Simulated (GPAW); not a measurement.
## Rh chain with an O atom bridging one bond: current against bias, fitted and tested on a withheld row

System: Rh chain with an O atom bridging one bond, 14 Rh and 1 O in the cell. Cell as run: a = 9.000, b = 9.000, c = 32.400 Å, angles 90.0, 90.0, 90.0°, 15 atoms. From the study “Settings that the conductance of a Rh chain with an O atom bridging one bond needs”.

Method: GPAW LCAO, PAW setups; Landauer transmission from Green's functions with principal layers (ASE), zero bias; GPAW LCAO, PAW setups; Landauer transmission from Green's functions with principal layers (ASE), zero bias (GPAW 26.7.0). Settings shared by all rows: DZP basis, PBE, grid spacing 0.18 Å, smearing width 0.1 eV, energies (-2, 2, 0.05) eV, broadening 0.0001 eV, 1×1×3 SCF mesh, 10 k-points along the leads, period 11.5 Å, temperature 300 K. This run has no spin polarisation, although Rh can carry a moment. The geometry was built from estimated bond lengths and not relaxed, so the numbers describe this model structure. The run had no spin polarisation, so a magnetic state, which chains and small molecules with open shells often have, wasn't tested. The currents use the zero-bias T(E) throughout, which holds only while the bias is small against the distance to the nearest feature.

Current through one cell, from the zero-bias transmission. not self-consistent under bias; the bias window is split evenly.

Results; the value marked ? is withheld:

| bias (V) | current (μA) |
| --- | --- |
| 0.1 | 20.3 |
| 0.2 | 41.0 |
| 0.5 | ? |
| 1 | 210.1 |
| 1.5 | 310.3 |
| 2 | 401.4 |

**Question.** What current should the row at bias = 0.5 V hold? Fit a suitable law to the other rows.

**Law.** With a transmission fixed at zero bias and a window split evenly, the current is odd in the bias: the first term is the conductance and the next ones follow the change of the transmission across the window. In symbols, I = c1 V + c3 V³ + c5 V⁵, with current in μA.

**Fit.** Least squares on 5 rows gives c1 = 210.049, c3 = -0.0030057 and c5 = -0.58531.

| bias (V) | computed | fit | computed − fit |
| --- | --- | --- | --- |
| 0.1 | 20.3 | 21.00 | -0.70 |
| 0.2 | 41.0 | 42.01 | -1.01 |
| 1 | 210.1 | 209.46 | 0.64 |
| 1.5 | 310.3 | 310.62 | -0.32 |
| 2 | 401.4 | 401.34 | 0.06 |

In this fit the linear term is a conductance of 2.71 G₀ (G₀ = 77.48 μS).

**Prediction.** At bias = 0.5 V the law predicts 105.01 μA. The computed value is 105.3 μA, 0.29 above the prediction (0.3 % of it). The row lies between fitted rows, so this is an interpolation. The miss is smaller than the rms residual of the fit, 0.64.

Run time: 7.3 min on 1 thread of Intel Xeon Platinum 8259CL at 2.50GHz (Skylake/Cascade Lake), shared host (GPAW, transmission, PBE, LCAO, Rh14O, 15 atoms, k-mesh 1×1×3, basis dzp, transverse mesh 1×1).

[Hosts, paths, dates, database ids (printed as entryN), source tags and the programs' standing remarks are cut or masked in the printed files.]
